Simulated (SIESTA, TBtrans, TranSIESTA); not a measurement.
# Green-function transport: 7 atomic layers of Ge(001), Ge-terminated, between Pd(100) leads (relaxed at zero bias, lead layers held), part 4 of 4

Which level of theory is enough for the transmission of 7 atomic layers of Ge(001), Ge-terminated, between Pd(100) leads (relaxed at zero bias, lead layers held)? The current runs along the third cell vector; the first and last atoms are layers of the leads.

SIESTA 5.4.2, TranSIESTA 5.4.2 and TBtrans 5.4.2; PBE, numerical atomic orbitals (DZP), PseudoDojo norm-conserving files converted to PSML; other levels are named step by step (the session's first sound run).

So far, conductance (G₀): step 6 (transmission at zero bias) 0.324; step 8 (case basis SZP, periodic cell) 0.304; step 10 (LDA PseudoDojo norm-conserving, case functional LDA, periodic …) 0.343.

In doubt: a PseudoDojo file used here is known to give poor structures and forces (step 12), which bears on pressures, cells, forces and phonons.

## Step 12: Transmission at zero bias

This step: PBE, numerical atomic orbitals (DZP), PseudoDojo norm-conserving files converted to PSML; Hamiltonian of the periodic cell between leads' self-energies (TBtrans 5.4.2).

Input file TBT.fdf:

```
TS.Voltage 0 eV
TBT.HS DEV.TSHS
%block TBT.k
  28 0 0 0.0
  0 28 0 0.0
  0 0 1 0.0
%endblock TBT.k
%block TBT.Contour.line
  from -0.62 eV to 0.62 eV
  delta 0.04 eV
  method mid-rule
%endblock TBT.Contour.line
TBT.T.Bulk true
TBT.DOS.Gf true
TBT.T.Eig 0
TBT.Elecs.Eta 0.0001 eV
%include DEV.fdf
```

Command:

```sh
OMP_NUM_THREADS=1 mpirun -n 4 tbtrans TBT.fdf > dense.tbt0.out
```

The log of the run:

```text
[set-up: chosen lines alone; mixer, timer, moment and ruler lines and repeats of a warning are left out throughout]
                           *  WELCOME TO TBtrans  *
reinit: Reading from file TBT.fdf
reinit: System Label: DEV
tbt: Number of transport k-points = 394
tbt: Electronic temperature (reference)             =  300.0000 K
tbt: No applied bias
tbt:           >> Electrodes <<
tbt: >> Left
tbt:   Chemical shift                               =    0.000000 eV
tbt:   Electronic temperature                       =  300.000000 K
[...]
tbt:   Electronic temperature                       =  300.000000 K
tbt:   Electrode self-energy imaginary Eta          =  0.1000E-03 eV
ts:              >> TBtrans contour <<
 Left principal cell is perfect!
 Right principal cell is perfect!
Region (17): [A]-device
  [ 9 -- 25 ]
  [ 1 -- 8 ]
  [ 9 -- 14 ]
  [ 26 -- 33 ]
  [ 19 -- 25 ]
Region (4): [TRI] device region
tbt: [memory] sum of electrode and sparse: 15.102 MB
tbt: Estimated file size of DEV.TBT.nc: 29.046 MB
[...]
Currents (ensure entire Fermi function window):
Left -> Right, V [V] / I [A]:  0.00000     V /  0.00000     A
Left -> Right, V [V] / P [W]:  0.00000     V /  0.00000     W
```

Elapsed: 19 min, on 4 MPI ranks of Arm Neoverse V1, shared host; peak memory 0.25 GiB.

One spin. Transmission against energy, zero at the Fermi level:

energy (eV), transmission and a bar from the least value:
```
   -0.600      0.474 ##########################
   -0.560      0.487 ###########################
   -0.520      0.498 #############################
   -0.480      0.513 ##############################
   -0.440      0.504 #############################
   -0.400      0.513 ##############################
   -0.360      0.496 ############################
   -0.320      0.483 ###########################
   -0.280      0.466 #########################
   -0.240      0.438 #######################
   -0.200      0.411 ####################
   -0.160      0.388 ##################
   -0.120      0.374 ################
   -0.080      0.356 ##############
   -0.040      0.328 ############
    0.000      0.316 ##########
    0.040      0.307 ##########
    0.080      0.298 #########
    0.120      0.275 ######
    0.160      0.273 ######
    0.200      0.247 ####
    0.240      0.237 ###
    0.280      0.228 ##
    0.320      0.211 
    0.360      0.221 #
    0.400      0.237 ###
    0.440      0.249 ####
    0.480      0.248 ####
    0.520      0.247 ####
    0.560      0.253 ####
    0.600      0.257 #####
```

The conductance is 0.319 G0, 1.8 % under that of the case periodic cell. The layers next to the electrodes carry up to 43 times the density of states of their neighbours, as a mean over the energy window, which a clean join to the bulk electrodes would not give, so these densities of states aren't the junction's own. In two junctions of this kind that were run again with their own Hamiltonian in the electrode layers, the excess vanished and the conductance moved by 4 and 5 % (one of them with a smaller broadening too); single k-points can move more. Per area that is a resistance of 0.00629 Ω µm², or 5.66 fΩ m² once the contact resistance of the lead's 3.187 channels (thermal mean) is taken off.

## Step 13: Levels compared

This step: transmission of one junction over levels of basis, functional and code, with cost (SIESTA post-processed).

The levels are set side by side. They share one geometry, unless a row names other leads, so they differ by the settings that each row names.

Times from shared hosts; unsound rungs are left out. All levels:

```csv
level,program,"T at E_F, sum over listed spins",conductance (G0),r.m.s. of T(E) from the first row,"core-minutes, all zero-bias steps"
periodic cell,TBtrans,0.3279,0.3244,0,71.93
"basis SZP, periodic cell",TBtrans,0.3005,0.3044,0.02481,27.07
"functional LDA, periodic cell",TBtrans,0.3452,0.3427,0.01772,63.24
"periodic cell, transverse k mesh 28×28",TBtrans,0.3156,0.3186,0.01568,122.2
```

1e-10 stands for smaller values and for energies where a level's lead has no channel. Transmission against energy, zero at the Fermi level:

```csv
energy (eV),periodic cell,"basis SZP, periodic cell","functional LDA, periodic cell","periodic cell, transverse k mesh …"
-0.600,0.484,0.456,0.487,0.474
-0.560,0.507,0.482,0.532,0.487
-0.520,0.477,0.470,0.481,0.498
-0.440,0.484,0.478,0.484,0.504
-0.360,0.477,0.461,0.497,0.496
-0.240,0.440,0.405,0.465,0.438
-0.160,0.420,0.386,0.452,0.388
-0.080,0.350,0.349,0.365,0.356
0.000,0.328,0.300,0.345,0.316
0.080,0.292,0.277,0.322,0.298
0.160,0.279,0.230,0.293,0.273
0.240,0.239,0.223,0.248,0.237
0.360,0.229,0.215,0.243,0.221
0.440,0.247,0.229,0.269,0.249
0.520,0.233,0.228,0.252,0.247
0.600,0.262,0.224,0.285,0.257
```

## Step 14: Summary of results

```yaml
conductance_periodic_cell: 0.324 G₀
conductance_basis_szp_periodic_cell: 0.304 G₀
conductance_functional_lda_periodic_cell: 0.343 G₀
conductance_periodic_cell_transverse_k_mesh_28x28: 0.319 G₀
largest_force_component_left_on_a_free_atom_in_the_relaxation_shown_at_its_settings: 0.0614 eV/Å
```

**Reading.** The conductance is 0.324 G0 by periodic cell and spans 0.304 (basis SZP, periodic cell) to 0.343 G0 (functional LDA, periodic cell) over the 4 levels of the ladder counted here; side tests aren't counted. So the choice hardly matters here. In the case periodic cell the junction passes 10 % of what the lead's channels allow. Among rungs that give a conductance the cost spans 27 to 122 core-minutes on shared hosts, where costs within about 30 % count as alike and the number of cycles enters too; among the ladder's rungs the cheapest within 10 % of the conductance by periodic cell is basis SZP, periodic cell, a match at the Fermi level that need not hold over the whole curve. In the case basis SZP, periodic cell T(E) doesn't run one way near the Fermi level; it lies from 0.27 to 0.35 within 0.08 eV. T(E) is not on one transverse mesh throughout (14×14 and 28×28), so differences between cases hold the meshes' errors too. The join to the bulk electrodes is poor in 3 of the transmission runs shown, as the density of states beside them shows, so differences of a few per cent between cases aren't significant. The barrier is strained to the lead's lattice, with one termination and registry; semilocal functionals give it too small a gap. Of the session's 16 records, 4 are not shown: repeated electrode runs and relaxations, cycles of the same form as earlier ones, some side tests of settings, or summaries that rest on unsound runs.

[Logs are printed without paths, hosts, clocks, repeated set-up lines and the standing remarks that a program may print on its own settings, such as how far it seeks lower states.]

[Hosts, paths, dates, database ids (printed as entryN), source tags and the programs' standing remarks are cut or masked in the printed files.]

[The hand estimate by Mott's formula is printed only where it lies within 25 % of the full integral.]
